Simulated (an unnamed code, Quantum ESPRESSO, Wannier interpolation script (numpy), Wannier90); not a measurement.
# free-standing square Ni monolayer, spacing 2.976 A: intrinsic Hall effects, part 3 of 3

How large a transverse current does the Berry curvature of free-standing square Ni monolayer, spacing 2.976 A drive, and how does it follow the filling?

Quantum ESPRESSO and Wannier90; PBE, plane waves, spinors with spin–orbit coupling; Wannier interpolation.

So far. Step 2 (Self-consistent run): The run ends ferromagnetic, in the typed pattern.

## 9. Interpolation on dense meshes

Level of this step: Wannier interpolation of PBE plane-wave DFT on spinors with spin-orbit coupling, PseudoDojo norm-conserving fully relativistic potentials; rigid bands, intrinsic parts; majority spin along the axis (Wannier interpolation script (numpy)).

Now the model is summed over the zone. Several meshes show the convergence; the finer ones use the symmetry of the state to skip equivalent points.

A script takes Wannier90's subspace and gauge as they are, with no iterations of its own, and reads the exact spin matrices. Pairs of states closer than 0.02 eV are damped in the spin and orbital sums (the key broadening serves the optics alone). Meshes are rounded to multiples of the Wannier mesh, and the results are averaged over the point group, which imposes its zeros and equalities. The cell holds 14.0 Å along the normal, vacuum included. Logs give S/cm of that cell; tables and results give the sheet's conductance, and components with a current or field along the normal have no meaning. The axis is that of the majority spin, which the programs print as a positive magnetization.

berry.in reads:

```
seed = w
model = wannier90
reduce_mesh = true
fermi_energy = -2.67092
temperature = 300
threads = 2
electrons = 10
moments = 0.000 -0.000 1.020
meshes = 55 55 1  115 115 1  175 175 1
outer_window = -6.15 23.65
frozen_window = -6.15 0.33
broadening = 0.1
plane = -0.5 -0.5 -0.0  1 0 0  0 1 0
plane_points = 61
node_window = 0.2
node_mesh = 14
```

Command:

```sh
> python berry.py berry.in
```

Log:

```text
Wannier interpolation of Berry-phase quantities

 bands 81, functions 18, k-points 25 (5 5 1), neighbours 6
 states in the outer window: 76 to 80; frozen: 12 to 14
 subspace: Omega_I = 14.5431 A^2 [...]; least singular value of the projections 4.10e-01; [...]; share on the trial orbitals 0.9544
 total spread 23.7270 A^2
   n      centre (A)                     spread (A^2)
   1    0.0000    0.0000    7.0000     2.0398
   2    0.0000    0.0000    7.0000     2.0546
   3    0.0000    0.0000    7.0000     2.9397
   4    0.0000    0.0000    7.0000     2.9796
   5    0.0000    0.0000    7.0000     2.1585
   6    0.0000    0.0000    7.0000     2.1944
[...]
sums are averaged over 16 operations of the point group (8 with time reversal)
 Fermi level of the model for 10 electrons at 300 K: -2.6761 eV (-5 meV from the typed one)
 model ready after 1 s

 anomalous Hall conductivity at the Fermi level (S/cm)
   mesh            T = 0: yz          zx          xy    |  T: yz          zx          xy       seconds   points summed
   55   55    1          0.0         0.0       561.9  |         0.0         0.0       495.1       0.8      3025
  115  115    1          0.0         0.0       545.2  |         0.0         0.0       487.4       0.6      1950
  175  175    1          0.0         0.0       509.4  |         0.0         0.0       486.4       1.2      4275
 mesh 55 55 1: spin Hall z:xy x:yz y:zx     213.9      -0.4       5.6; orbital     252.2     -57.7    -199.9; Nernst   0.000   0.000   2.367
 mesh 115 115 1: spin Hall z:xy x:yz y:zx     213.7      -0.4       5.8; orbital     252.9     -57.7    -200.3; Nernst   0.000   0.000   2.410
 mesh 175 175 1: spin Hall z:xy x:yz y:zx     212.6      -0.4       5.8; orbital     252.5     -57.7    -200.1; Nernst   0.000   0.000   2.420
 largest part removed by the averaging on the shifted mesh 55 55 1 (noise of model and mesh): ahc 0, shc 1, ohc 2

 at the Fermi level, T = 300 K: states below 10.000, density of states 8.913 /eV a cell
 anomalous Nernst conductivity yz zx xy (A/(m K)):     0.000     0.000     2.420
 plasma energies xx yy zz (eV):    2.527    2.527    0.000
 spin moment of the model (muB):    0.000    0.000    1.017
 orbital moment about the atoms (muB):   0.0000   0.0000   0.2744
 spin Hall conductivity ((hbar/e) S/cm); rows current, columns field
   x         0.0        0.0        0.0
             0.0        0.0       -0.4
             0.0       -5.8        0.0
   y         0.0        0.0        0.4
             0.0        0.0        0.0
             5.8        0.0        0.0
   z         0.0      212.6        0.0
          -212.6        0.0        0.0
             0.0        0.0        0.0
 orbital (atom-centred) Hall conductivity ((hbar/e) S/cm); rows current, columns field
   x         0.0        0.0        0.0
             0.0        0.0      -57.7
             0.0      200.1        0.0
   y         0.0        0.0       57.7
             0.0        0.0        0.0
          -200.1        0.0        0.0
   z         0.0      252.5        0.0
          -252.5        0.0        0.0
             0.0        0.0        0.0
[...]
curvature map on 61 x 61 points: largest |Omega| x y z (A^2)        0.0        0.0      144.7

 touching points of neighbouring bands within 0.2 eV: 33 found (0 s; the search isn't exhaustive)
    k (fractional)              lower band  E-EF (eV)  Chern number
   0.4414   0.1523   0.0000        9      -0.043 line or unresolved
   0.1523   0.4414   0.0000        9      -0.043 line or unresolved
  -0.2806   0.0876   0.0000       11       0.015 line or unresolved
   0.0876  -0.2806   0.0000       11       0.015 line or unresolved
   0.1553  -0.4183   0.0000        9      -0.049 line or unresolved
  -0.4183   0.1553   0.0000        9      -0.049 line or unresolved
   0.2537   0.2004   0.0000       10      -0.132 line or unresolved
  -0.2670  -0.0710   0.0000       11       0.028 line or unresolved
  -0.0710  -0.2670   0.0000       11       0.028 line or unresolved
  -0.2066   0.2387   0.0000       10      -0.137 line or unresolved
   0.2387  -0.2066   0.0000       10      -0.137 line or unresolved
   0.0914   0.2857   0.0000       11       0.012 line or unresolved
   0.2857   0.0914   0.0000       11       0.012 line or unresolved
  -0.3498  -0.1932   0.0000       10      -0.074 line or unresolved
  -0.1931  -0.3498   0.0000       10      -0.074 line or unresolved
  -0.4804  -0.1494   0.0000        9      -0.037 line or unresolved
  -0.1494  -0.4804   0.0000        9      -0.037 line or unresolved
   0.2487   0.0098   0.0000       11       0.057 line or unresolved
   0.0098   0.2487   0.0000       11       0.057 line or unresolved
  -0.0929   0.2883   0.0000       11       0.011 line or unresolved
   0.2883  -0.0929   0.0000       11       0.011 line or unresolved
  -0.3476   0.1746   0.0000       10      -0.082 line or unresolved
   0.1746  -0.3476   0.0000       10      -0.082 line or unresolved
   0.0011   0.3896   0.0000        8      -0.106 line or unresolved
   0.3896   0.0011   0.0000        8      -0.106 line or unresolved
   0.1748   0.3506   0.0000       10      -0.080 line or unresolved
   0.3506   0.1748   0.0000       10      -0.080 line or unresolved
  -0.1755   0.3418   0.0000       10      -0.086 line or unresolved
   0.3418  -0.1755   0.0000       10      -0.086 line or unresolved
  -0.0056   0.3920   0.0000        9      -0.072 line or unresolved
   0.3920  -0.0056   0.0000        9      -0.072 line or unresolved
  -0.4437  -0.1520   0.0000        9      -0.043 line or unresolved
  -0.1520  -0.4437   0.0000        9      -0.043 line or unresolved

 done after 4 s
```

Run time: 4.7 s. Hardware: 2 threads of Arm Neoverse V2, shared host; peak memory 0.13 GiB.

The model follows the run's bands within 1.5 eV of the Fermi energy to 11 meV r.m.s. and 99 meV at worst, inside the 50 and 400 meV that were set as limits.

On the meshes from coarse to fine the Hall conductance at 300 K reads 1.789, 1.761 and 1.758 e²/h. The last step changes it by under 1 %, so at the Fermi energy the sum has settled for this model.

On the meshes from coarse to fine the spin Hall component z:xy at 300 K reads 0.773, 0.772 and 0.768 (hbar/e) e²/h. The last step changes it by under 1 %, so at the Fermi energy the sum has settled for this model.

T = 300 K, mesh [175, 175, 1]. The anomalous Hall conductivity, xy by shift of the Fermi energy, zero at the neutral filling:

shift of the Fermi energy (eV), anomalous Hall conductivity, xy (e²/h) and a bar from the least value:
```
    -1.50      -0.11 ############
    -1.35      -1.76 
    -1.20      -0.55 #########
    -1.05      -0.40 ##########
    -0.95      -0.57 #########
    -0.80      -0.77 ########
    -0.65      -1.78 
    -0.50      -0.80 #######
    -0.35       0.05 ##############
    -0.20       1.23 ######################
    -0.05       2.25 ##############################
     0.00       1.76 ##########################
     0.05       1.13 ######################
     0.20       0.39 ################
     0.35       0.21 ###############
     0.50       0.14 ##############
     0.65       0.10 ##############
     0.80       0.07 ##############
     0.95       0.06 ##############
     1.05       0.05 ##############
     1.20       0.04 ##############
     1.35       0.03 #############
     1.50       0.03 #############
```

T = 300 K, mesh [175, 175, 1]. Table of spin Hall conductivity, z:xy by shift of the Fermi energy, zero at the neutral filling:

shift of the Fermi energy (eV), spin Hall conductivity, z:xy ((hbar/e) e²/h) and a bar from the least value:
```
    -1.50      -0.05 #############
    -1.40       0.50 ######################
    -1.30       0.43 ####################
    -1.20      -0.21 ##########
    -1.10      -0.56 ####
    -1.00      -0.20 ##########
    -0.90      -0.13 ###########
    -0.80      -0.25 #########
    -0.65      -0.78 #
    -0.55      -0.81 
    -0.45      -0.35 ########
    -0.35      -0.05 #############
    -0.25       0.20 #################
    -0.15       0.65 ########################
    -0.05       1.01 ##############################
     0.00       0.77 ##########################
     0.05       0.43 #####################
     0.15       0.24 #################
     0.25       0.17 ################
     0.35       0.13 ################
     0.45       0.10 ###############
     0.55       0.08 ###############
     0.65       0.07 ###############
     0.80       0.06 ##############
     0.90       0.05 ##############
     1.00       0.04 ##############
     1.10       0.04 ##############
     1.20       0.03 ##############
     1.30       0.03 ##############
     1.40       0.03 ##############
     1.50       0.03 ##############
```

Sign(Ω) log10(1 + |Ω|/Å²), Ω along z of the filled states over k along [1.0, 0.0, 0.0] and k along [0.0, 1.0, 0.0].

Values, 12 rows by 16 columns, each cell a mean:
```
 0.03  0.04  0.30  0.00 -0.04 -0.06 -0.12 -0.24 -0.24 -0.12 -0.06 -0.04  0.00  0.30  0.04  0.03
 0.22  0.33  0.10 -0.19 -0.25 -0.39 -0.78 -0.96 -0.96 -0.78 -0.39 -0.25 -0.19  0.10  0.33  0.22
 0.03 -0.05 -0.32 -0.54 -0.39 -0.25 -0.25 -0.13 -0.13 -0.25 -0.25 -0.39 -0.54 -0.32 -0.05  0.03
-0.03 -0.12 -0.43 -0.32  0.03  0.08 -0.10 -0.25 -0.25 -0.10  0.08  0.03 -0.32 -0.43 -0.12 -0.03
-0.06 -0.35 -0.65 -0.13  0.04 -0.03 -0.51 -0.75 -0.75 -0.51 -0.03  0.04 -0.13 -0.65 -0.35 -0.06
-0.16 -0.79 -0.66 -0.15 -0.20 -0.55 -0.99 -0.82 -0.82 -0.99 -0.55 -0.20 -0.15 -0.66 -0.79 -0.16
-0.16 -0.79 -0.66 -0.15 -0.20 -0.55 -0.99 -0.82 -0.82 -0.99 -0.55 -0.20 -0.15 -0.66 -0.79 -0.16
-0.06 -0.35 -0.65 -0.13  0.04 -0.03 -0.51 -0.75 -0.75 -0.51 -0.03  0.04 -0.13 -0.65 -0.35 -0.06
-0.03 -0.12 -0.43 -0.32  0.03  0.08 -0.10 -0.25 -0.25 -0.10  0.08  0.03 -0.32 -0.43 -0.12 -0.03
 0.03 -0.05 -0.32 -0.54 -0.39 -0.25 -0.25 -0.13 -0.13 -0.25 -0.25 -0.39 -0.54 -0.32 -0.05  0.03
 0.22  0.33  0.10 -0.19 -0.25 -0.39 -0.78 -0.96 -0.96 -0.78 -0.39 -0.25 -0.19  0.10  0.33  0.22
 0.03  0.04  0.30  0.00 -0.04 -0.06 -0.12 -0.24 -0.24 -0.12 -0.06 -0.04  0.00  0.30  0.04  0.03
```
Columns: k along [1.0, 0.0, 0.0] from -0.5 to 0.5; rows upwards: k along [0.0, 1.0, 0.0] from -0.5 to 0.5.

## 10. Spin Hall conductivity by postw90

postw90 gives one component by its own formula, as a check of size and sign.

w.win reads:

```
(the same file with)
berry = true
berry_task = shc
shc_method = qiao
berry_kmesh = 55 55 1
shc_alpha = 1
shc_beta = 2
shc_gamma = 3
kubo_adpt_smr = false
kubo_smr_fixed_en_width = 0.1
fermi_energy_min = -3.6709
fermi_energy_max = -1.6709
fermi_energy_step = 0.1
```

Command:

```sh
> OMP_NUM_THREADS=1 mpirun -n 2 postw90.x w > shc.out
```

Log:

```text
[excerpt: banners, tables of k-points and intermediate centres left out]
                                    SYSTEM
                                    ------
                              Lattice Vectors (Ang)
                    a_1     2.976000   0.000000   0.000000
                    a_2     0.000000   2.976000   0.000000
                    a_3     0.000000   0.000000  14.000000
                   Unit Cell Volume:     123.99206  (Ang^3)
                        Reciprocal-Space Vectors (Ang^-1)
                    b_1     2.111285   0.000000   0.000000
                    b_2     0.000000   2.111285   0.000000
                    b_3     0.000000   0.000000   0.448799
 *----------------------------------------------------------------------------*
 |   Site       Fractional Coordinate          Cartesian Coordinate (Ang)     |
 +----------------------------------------------------------------------------+
 | ni   1   0.00000   0.00000   0.50000   |    0.00000   0.00000   7.00000    |
 *----------------------------------------------------------------------------*
 *-------------------------------- POSTW90 -----------------------------------*
 |  Number of Wannier Functions               :                18             |
 |  Number of electrons per state             :                 1             |
 |  Scissor shift applied to conduction bands :             0.000             |
 |  Number of valence bands                   :       not defined             |
 |  Fermi energy     :      21 steps from   -3.671 to   -1.671 eV             |
 |  Output verbosity (1=low, 5=high)          :                 1             |
 |  Timing Level (1=low, 5=high)              :                 1             |
 |  Optimisation (0=memory, 3=speed)          :                 3             |
[... cut ...]
 | Completeness relation is fully satisfied [Eq. (B1), PRB 56, 12847 (1997)]  |
 +----------------------------------------------------------------------------+
 |                  b_k Vectors (Ang^-1) and Weights (Ang^2)                  |
 |                  ----------------------------------------                  |
 |            No.         b_k(x)      b_k(y)      b_k(z)        w_b           |
 |            ---        --------------------------------     --------        |
 +----------------------------------------------------------------------------+
 |                           b_k Directions (Ang^-1)                          |
 |                           -----------------------                          |
 |            No.           x           y           z                         |
 |            ---        --------------------------------                     |
 +----------------------------------------------------------------------------+
 Reading restart information from file w.chk :
 written on   at 22:25:33 ... done
 Reading overlaps from w.mmn in get_AA_R
 Computed and read Wannier centres different. This can happen for guiding_centres=T
 Reading spin matrices from w.spn in get_SS_R : Created
 Reading spin matrices from w.spn in get_SHC_R : Created
 Reading overlaps from w.mmn in get_SHC_R
 Properties calculated in module  b e r r y
   * Spin Hall Conductivity
     Qiao's SHC (Phys.Rev.B 98.214402)
     Fermi energy scan
 Calculation started
 Interpolation grid: 55 55 1
 Using fixed smearing
       fixed smearing width    0.100 eV
 Output data files related to Spin Hall conductivity:
   * w-shc-fermiscan.dat
 All done: postw90 exiting
```

T = 0 K, mesh [55, 55, 1]. Table of spin Hall conductivity, z:xy by shift of the Fermi energy, zero at the Fermi energy typed for the model:

| shift of the Fermi energy (eV) | spin Hall conductivity, z:xy ((hbar/e) e²/h) |
| --- | --- |
| -1.000 | -0.11 |
| -0.900 | -0.127 |
| -0.800 | -0.24 |
| -0.700 | -0.514 |
| -0.600 | -0.746 |
| -0.500 | -0.37 |
| -0.400 | -0.09 |
| -0.300 | 0.164 |
| -0.200 | 0.351 |
| -0.100 | 0.836 |
| 0.000 | 0.647 |
| 0.100 | 0.243 |
| 0.200 | 0.184 |
| 0.300 | 0.129 |
| 0.400 | 0.104 |
| 0.500 | 0.088 |
| 0.600 | 0.066 |
| 0.700 | 0.056 |
| 0.800 | 0.048 |
| 0.900 | 0.039 |
| 1.000 | 0.035 |

The scan is centred on the Fermi energy typed for the model. At zero temperature and on this coarse mesh it is a rough check: at zero shift it gives 0.647 against 0.768 from the script's dense sum.

## 11. Summary of results

| Quantity | Value |
| --- | --- |
| state | ferromagnetic |
| anomalous Hall conductivity at 300 K, σ_xy | 1.758 e²/h |
| anomalous Nernst conductivity at 300 K | 3.4 nA/K, in doubt |
| spin Hall conductivity z:xy (spin:current,field) at 300 K | 0.768 (hbar/e) e²/h |
| Wannier functions | 18, miss along the path 11 meV r.m.s. near the Fermi energy |

What this shows: At 300 K the intrinsic Hall conductivity of the sheet is 1.76 e²/h (in doubt, see below). The spin Hall conductivity z:xy is 0.768 (hbar/e) e²/h. Within ±1.0 eV this spin Hall component is largest in size, about 1.0, with the Fermi energy shifted by -0.05 eV, and it changes sign in that range; away from zero shift the mesh wasn't checked. In doubt: the Hall value (on a common mesh the model from a second program gives 1.22 against 1.76 for one component), the Nernst value (on a common mesh the model from a second program gives 0.892 against 3.39 for one component) and the spin Hall value (on a common mesh the model from a second program gives 0.409 against 0.768 for one component). A shift of the Fermi energy by ±0.1 eV moves the largest component between 0.753 and 2.25 e²/h, so doping, disorder or another functional can change it much. The curvature on the map reaches about 145 Å². In the results only the spin Hall component with the spin along the moments is given; where spin–orbit splittings are small, it also hangs on the damping of close pairs (0.02 eV here). Only the intrinsic part is computed; wherever there are carriers, scattering adds side-jump and skew parts of either sign. The typed magnetic state was kept; it was not shown to be the lowest, and a real sample may order otherwise. The atoms were not relaxed.

[Logs and program files are shortened in this print: banners, set-up blocks, solver, clock and traceback lines can be left out without a mark of their own.]

[Logs are printed without paths, hosts, clocks, repeated set-up lines and the standing remarks that a program may print on its own settings, such as how far it seeks lower states.]

[Hosts, paths, dates, database ids (printed as entryN), source tags and the programs' standing remarks are cut or masked in the printed files.]

[Where a cell is said to come from a database of computed structures, the database is the Materials Project.]

[Lattice constants of own cells that a recipe calls measured were typed without a cited source.]

[This study's Quantum ESPRESSO runs used version 7.5.]
